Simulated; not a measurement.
# Simulated STM of Al(511), part 2 of 2

Wanted: filled- and empty-state images of Al(511).

Plane-wave DFT, PBE, built-in PAW (the session's first sound run).

So far, work function, upper face (eV): step 2 (relaxation) 4.16; step 3 (band densities for the images) 4.16.

## Step 4: Another functional: hamiltonian.xc = "rpbe"

This step: plane-wave DFT, RPBE, built-in PAW; Tersoff-Hamann images, but for the change named below.

The geometry is kept and the functional is RPBE; other changes against the main runs: but for the change named below files.

File input.yaml:

```yaml
crystal:
  lattice:
    - [2.86378246, 0.0, 0.0]
    - [-1.43189123, 7.44032509, 0.0]
    - [0.0, 0.0, 24.7942286341]
  atoms:
    - { symbol: Al, position: [0.555555555, 0.11111111, 0.3428217157] }
    - { symbol: Al, position: [0.74074074, 0.48148148, 0.3742573726] }
    - { symbol: Al, position: [0.925925925, 0.85185185, 0.4056930294] }
    - { symbol: Al, position: [0.1074698041, 0.2177934432, 0.4387797812] }
    - { symbol: Al, position: [0.2884195651, 0.5835807123, 0.4678334005] }
    - { symbol: Al, position: [0.4700372454, 0.948078149, 0.5024889384] }
    - { symbol: Al, position: [0.6503983687, 0.3090579842, 0.5329907746] }
    - { symbol: Al, position: [0.8306601279, 0.6743934134, 0.5611674374] }
    - { symbol: Al, position: [0.0148467583, 0.0474383383, 0.6003921519] }
    - { symbol: Al, position: [0.1987741197, 0.4115101914, 0.6268715491] }
    - { symbol: Al, position: [0.3780063616, 0.7737361336, 0.6544876959] }
kpoints:
  mp_grid: { grid: [22, 8, 1] }
hamiltonian:
  xc: rpbe
scf:
  occupations: { method: fermi_dirac, width: 0.05 }
  convergence: { dr2_threshold: 1.0e-09 }
  n_extra_bands: 23
efield:
  axis: 3
  dipole_correction: true
  ramp_position: 0.97
  ramp_width: 0.06
output:
  band_densities: [{ e_range: [-1.0, 0] }, { e_range: [0, 1.0] }]
  write_potential: true
  write_density: true
  volumetric_format: npy
```

Command:

```sh
> dft run input.yaml --threads 2 --pin off --max-ram 3072MiB --backend cpu --events-out ev --progress --plain --runs-dir out
```

It took 43 s on 2 threads of AMD EPYC 9R45, shared host; peak memory 2.3 GiB.

Numbers from this step:

```yaml
energy_at_zero_smearing: -5942.4348 eV
work_function_upper_face: 4.098 eV
dipole_along_the_normal: -5.22e-4 e·Å
decay_constant_at_minus_1_v: 1.193 Å⁻¹
decay_constant_at_plus_1_v: 1.064 Å⁻¹
```

Tip height over the top atom over a1 and a2. Constant current at the density 1.534e-04 e/Å^3, sample bias -1 V.

Ten even steps from '_' (2.23 Å) to '@' (3.38 Å):
```
++++++****************************++++++
########################################
%%%%%%%%%%%%%%%%%%%%%%%%%%%%%%%%%%%%%%%%
%%%%%%@@@@@@@@@@@@@@@@@@@@@@@@%%%%%%%%%%
@@@@@@@@@@@@@@@@@@@@@@@@@@@@@@@@@@@@@@@@
@@@@@@@@@@@@@@@@@@@@@@@@@@@@@@@@@@@@@@@@
@@@@@@@@@@@@@@@@@@@@@@@@@@@@@@@@@@@@@@@@
@@@@@@@@@@@@@@@@@@@@@@@@@@@@@@@@@@@@@@@@
%%@@@@@@@@@@@@@@@@@@@@@@@@%%%%%%%%%%%%%%
%%%%%%%%%%%%%%%%%%%%%%%%%%%%%%%%%%%%%%%%
########################################
******############**********************
++++**************++++++++++++++++++++++
++++++++++++++++++++====================
==========================--------======
================------------------------
----------------------------------------
------------------::::::::::::::::::----
::::::::::::::::::::::::::::::::::::::::
::::::::::::::........................::
..................______________........
________________________________________
________________________________________
________________________________________
........................................
::::::::::----------------------::::::::
================++++++++++==============
```
Columns: a1 from 0 to 0.95; rows upwards: a2 from 0 to 0.963.

Tip height over the top atom over a1 and a2. Constant current at the density 3.378e-04 e/Å^3, sample bias +1 V.

Values in Å, 12 rows by 16 columns, each cell a mean:
```
3.26 3.26 3.27 3.28 3.29 3.30 3.30 3.30 3.30 3.30 3.29 3.28 3.27 3.26 3.26 3.25
3.36 3.37 3.38 3.39 3.40 3.41 3.41 3.41 3.41 3.40 3.40 3.38 3.37 3.36 3.36 3.36
3.34 3.35 3.37 3.38 3.39 3.40 3.40 3.40 3.39 3.38 3.36 3.35 3.34 3.33 3.33 3.33
3.18 3.20 3.22 3.23 3.25 3.25 3.25 3.24 3.23 3.21 3.19 3.18 3.16 3.15 3.16 3.17
2.88 2.91 2.93 2.95 2.96 2.96 2.95 2.94 2.91 2.88 2.85 2.83 2.81 2.81 2.82 2.85
2.60 2.63 2.65 2.67 2.67 2.67 2.65 2.63 2.59 2.55 2.52 2.49 2.48 2.49 2.52 2.55
2.50 2.52 2.54 2.54 2.54 2.53 2.51 2.49 2.45 2.42 2.40 2.39 2.39 2.41 2.43 2.46
2.47 2.48 2.49 2.49 2.48 2.47 2.45 2.43 2.40 2.38 2.37 2.37 2.38 2.40 2.42 2.44
2.41 2.42 2.42 2.42 2.41 2.39 2.37 2.35 2.33 2.32 2.32 2.32 2.34 2.35 2.37 2.39
2.42 2.42 2.42 2.42 2.41 2.40 2.39 2.38 2.37 2.36 2.36 2.37 2.38 2.39 2.40 2.41
2.66 2.66 2.66 2.66 2.67 2.67 2.67 2.67 2.67 2.67 2.67 2.67 2.67 2.66 2.66 2.66
3.00 3.00 3.01 3.01 3.02 3.03 3.04 3.04 3.04 3.04 3.04 3.03 3.02 3.01 3.01 3.00
```
Columns: a1 from 0 to 0.95; rows upwards: a2 from 0 to 0.963.

The work function comes to 4.10 eV, -0.06 eV from the first level.

## Step 5: Another functional: hamiltonian.xc = "r2scan"

This step: plane-wave DFT, r2SCAN, built-in PAW; Tersoff-Hamann images, but for the change named below.

The geometry is kept and the functional is r2SCAN; other changes against the main runs: but for the change named below files and cutoff 420 → 500.

Edit input.yaml of step 4 so:

```diff
@@ -20,3 +20,3 @@
 hamiltonian:
-  xc: rpbe
+  xc: r2scan
 scf:
```

It took 91 s on 2 threads; peak memory 2.9 GiB; 3 min of CPU time.

Numbers from this step:

```
energy at zero smearing   : -5941.3780 eV
work function, upper face : 4.239 eV
dipole along the normal   : -1.76e-4 e·Å
decay constant at -1 V    : 1.249 Å⁻¹
decay constant at +1 V    : 1.119 Å⁻¹
```

Tip height over the top atom over a1 and a2. Constant current at the density 1.401e-04 e/Å^3, sample bias -1 V.

Values in Å, 12 rows by 16 columns, each cell a mean:
```
2.99 3.00 3.01 3.02 3.04 3.05 3.06 3.06 3.06 3.06 3.05 3.03 3.02 3.00 2.99 2.99
3.22 3.23 3.24 3.25 3.27 3.27 3.28 3.28 3.28 3.27 3.26 3.24 3.23 3.22 3.21 3.21
3.32 3.33 3.34 3.35 3.36 3.37 3.37 3.37 3.36 3.35 3.34 3.33 3.31 3.31 3.31 3.31
3.29 3.30 3.31 3.32 3.33 3.33 3.33 3.33 3.32 3.31 3.29 3.28 3.27 3.27 3.27 3.27
3.13 3.15 3.16 3.17 3.18 3.18 3.17 3.16 3.15 3.14 3.12 3.11 3.10 3.10 3.11 3.12
2.93 2.94 2.96 2.96 2.97 2.96 2.95 2.94 2.92 2.90 2.89 2.88 2.87 2.88 2.89 2.91
2.74 2.75 2.76 2.77 2.76 2.76 2.74 2.73 2.71 2.69 2.68 2.67 2.68 2.69 2.70 2.72
2.62 2.63 2.64 2.64 2.63 2.63 2.61 2.60 2.58 2.57 2.56 2.56 2.57 2.58 2.60 2.61
2.49 2.49 2.50 2.49 2.49 2.48 2.46 2.45 2.43 2.43 2.42 2.43 2.44 2.45 2.47 2.48
2.34 2.34 2.34 2.34 2.33 2.32 2.31 2.30 2.29 2.28 2.29 2.29 2.30 2.31 2.32 2.33
2.31 2.31 2.31 2.32 2.32 2.33 2.33 2.33 2.34 2.34 2.33 2.33 2.32 2.32 2.32 2.31
2.60 2.60 2.61 2.63 2.65 2.66 2.67 2.68 2.68 2.68 2.67 2.66 2.64 2.62 2.61 2.60
```
Columns: a1 from 0 to 0.958; rows upwards: a2 from 0 to 0.967.

Tip height over the top atom over a1 and a2. Constant current at the density 2.768e-04 e/Å^3, sample bias +1 V.

Ten even steps from '_' (2.33 Å) to '@' (3.40 Å), each cell a mean:
```
%%%%%%%%%%%%%%%%%%%%%%%%%%%%%%%%%%%%%%%%%%%%%%%%
%%%%%%%%%%@@@@@@@@@@@@@@@@@@@@@@@@@@%%%%%%%%%%%%
@@@@@@@@@@@@@@@@@@@@@@@@@@@@@@@@@@@@@@@@@@@@@@@@
@@@@@@@@@@@@@@@@@@@@@@@@@@@@@@@@@@@@@@@@@@@@@@@@
@@@@@@@@@@@@@@@@@@@@@@@@@@@@@@@@@@@@@@@@@@@@@@@@
%%%%%%@@@@@@@@@@@@@@@@@@@@@@@@%%%%%%%%%%%%%%%%%%
####%%%%%%%%%%%%%%%%%%%%%%%%%%##################
******####################**********************
==++++++++++++++++++++++++++====================
--------============----------::::::::::::::::--
::::::::----------::::::::::..................::
..::::::::::::::::::............______..........
......::::::::................__________........
..........................________________......
....................________________________....
____........____________________________________
________________________________________________
________________________________________________
................................................
------------------------------------------------
++++++++++++++++++++++++++++++++++++++++++++++++
************************************************
```
Columns: a1 from 0 to 0.958; rows upwards: a2 from 0 to 0.967.

The work function comes to 4.24 eV, +0.08 eV from the first level.

## Step 6: A changed input

This step: plane-wave DFT, PBE, built-in PAW; Tersoff-Hamann images.

A run with a changed input: it repeats the earlier run that gave the images with kpoints.mp_grid.grid from [22, 8, 1] to [5, 2, 1]; its output block differs too.

Edit input.yaml of step 5 so:

```diff
@@ -18,5 +18,5 @@
 kpoints:
-  mp_grid: { grid: [22, 8, 1] }
+  mp_grid: { grid: [5, 2, 1] }
 hamiltonian:
-  xc: r2scan
+  xc: pbe
 scf:
```

Run time: 3.1 s. Hardware: 2 threads; peak memory 0.66 GiB; 5.8 s of CPU time.

| quantity | this run | earlier run | difference |
| --- | --- | --- | --- |
| work function, upper face (eV) | 4.108 | 4.158 | -0.050 |
| dipole along the normal (e·Å) | -0.003261 | -7.53e-4 | -0.0025 |
| decay constant at -1 V (Å⁻¹) | 1.201 | 1.207 | -0.0062 |
| corrugation at -1 V, setpoint from 3 Å (Å) | 1.214 | 1.136 | 0.078 |
| decay constant at +1 V (Å⁻¹) | 1.071 | 1.081 | -0.0096 |
| corrugation at +1 V, setpoint from 3 Å (Å) | 1.031 | 1.111 | -0.081 |

What moves beyond 0.01 in its unit (for the dipole 0.5 % and 5e-5 e·Å, for corrugations under 0.1 Å a tenth of their size): dipole along the normal (-0.00251 e·Å), corrugation at +1 V, setpoint from 3 Å (-0.0807 Å), corrugation at -1 V, setpoint from 3 Å (+0.0785 Å) and work function, upper face (-0.0502 eV).

The change shows in the results, which are not taken further.

## Step 7: Varying the input

Another changed input: it repeats the earlier run that gave the images with efield.dipole_correction from true to false and efield.amplitude to 0.05; its output block differs too.

Edit input.yaml of step 6 so:

```diff
@@ -18,3 +18,3 @@
 kpoints:
-  mp_grid: { grid: [5, 2, 1] }
+  mp_grid: { grid: [22, 8, 1] }
 hamiltonian:
@@ -27,5 +27,6 @@
   axis: 3
-  dipole_correction: true
+  dipole_correction: false
   ramp_position: 0.97
   ramp_width: 0.06
+  amplitude: 0.05
 output:
```

The job ended after 41 s (2 threads; peak memory 2.2 GiB; 81 s of CPU time).

| quantity | this run | earlier run | difference |
| --- | --- | --- | --- |
| dipole along the normal (e·Å) | 0.1024 | -7.53e-4 | 0.10 |
| decay constant at -1 V (Å⁻¹) | 1.240 | 1.207 | 0.032 |
| corrugation at -1 V, setpoint from 3 Å (Å) | 1.123 | 1.136 | -0.013 |
| decay constant at +1 V (Å⁻¹) | 1.117 | 1.081 | 0.037 |
| corrugation at +1 V, setpoint from 3 Å (Å) | 1.095 | 1.111 | -0.016 |

The applied field differs between the two, so the dipoles differ in any case.

With the dipole correction off, the periodic images add a field of their own to the typed one.

Besides the dipole, what moves beyond 0.01 in its unit (for the dipole 0.5 % and 5e-5 e·Å, for corrugations under 0.1 Å a tenth of their size): decay constant at +1 V (+0.0365 Å⁻¹), decay constant at -1 V (+0.0322 Å⁻¹), corrugation at +1 V, setpoint from 3 Å (-0.0164 Å) and corrugation at -1 V, setpoint from 3 Å (-0.0126 Å).

These numbers are not those of the isolated slab.

## Step 8: What came out

```
work function                                                       : 4.16 eV
filled states, sample bias -0.3 V, setpoint the mean density at 3 Å : corrugation 1.2 Å, highest over Al
filled states, sample bias -0.3 V, setpoint the mean density at 5 Å : corrugation 0.75 Å, highest over Al
filled states, sample bias -1 V, setpoint the mean density at 3 Å   : corrugation 1.1 Å, highest over Al
filled states, sample bias -1 V, setpoint the mean density at 5 Å   : corrugation 0.74 Å, highest over Al
filled states, sample bias -2 V, setpoint the mean density at 3 Å   : corrugation 1.1 Å, highest over Al
filled states, sample bias -2 V, setpoint the mean density at 5 Å   : corrugation 0.78 Å, highest over Al
empty states, sample bias +0.3 V, setpoint the mean density at 3 Å  : corrugation 1.1 Å, highest over Al
empty states, sample bias +0.3 V, setpoint the mean density at 5 Å  : corrugation 1.0 Å, highest over Al
empty states, sample bias +1 V, setpoint the mean density at 3 Å    : corrugation 1.1 Å, highest over Al
empty states, sample bias +1 V, setpoint the mean density at 5 Å    : corrugation 0.92 Å, highest over Al
empty states, sample bias +2 V, setpoint the mean density at 3 Å    : corrugation 0.97 Å, highest over Al
empty states, sample bias +2 V, setpoint the mean density at 5 Å    : corrugation 0.58 Å, highest over Al
```

**Reading.** The bright spots lie over Al in the filled states and over Al in the empty states, with corrugations from 0.58 to 1.2 Å. Between 3 and 5 Å the density falls as exp(−2κz) with κ from 0.92 to 1.23 Å⁻¹, so the current drops by a factor of 6.3 to 12 per ångström. On this stepped face the corrugation is mostly the profile of the step. The Tersoff-Hamann model takes an s-wave tip and leaves out forces between tip and sample. The in-plane cell was held at the value typed in, not relaxed.

[Logs are printed without paths, hosts, clocks, repeated set-up lines and the standing remarks that a program may print on its own settings, such as how far it seeks lower states.]

[Hosts, paths, dates, database ids (printed as entryN), source tags and the programs' standing remarks are cut or masked in the printed files.]
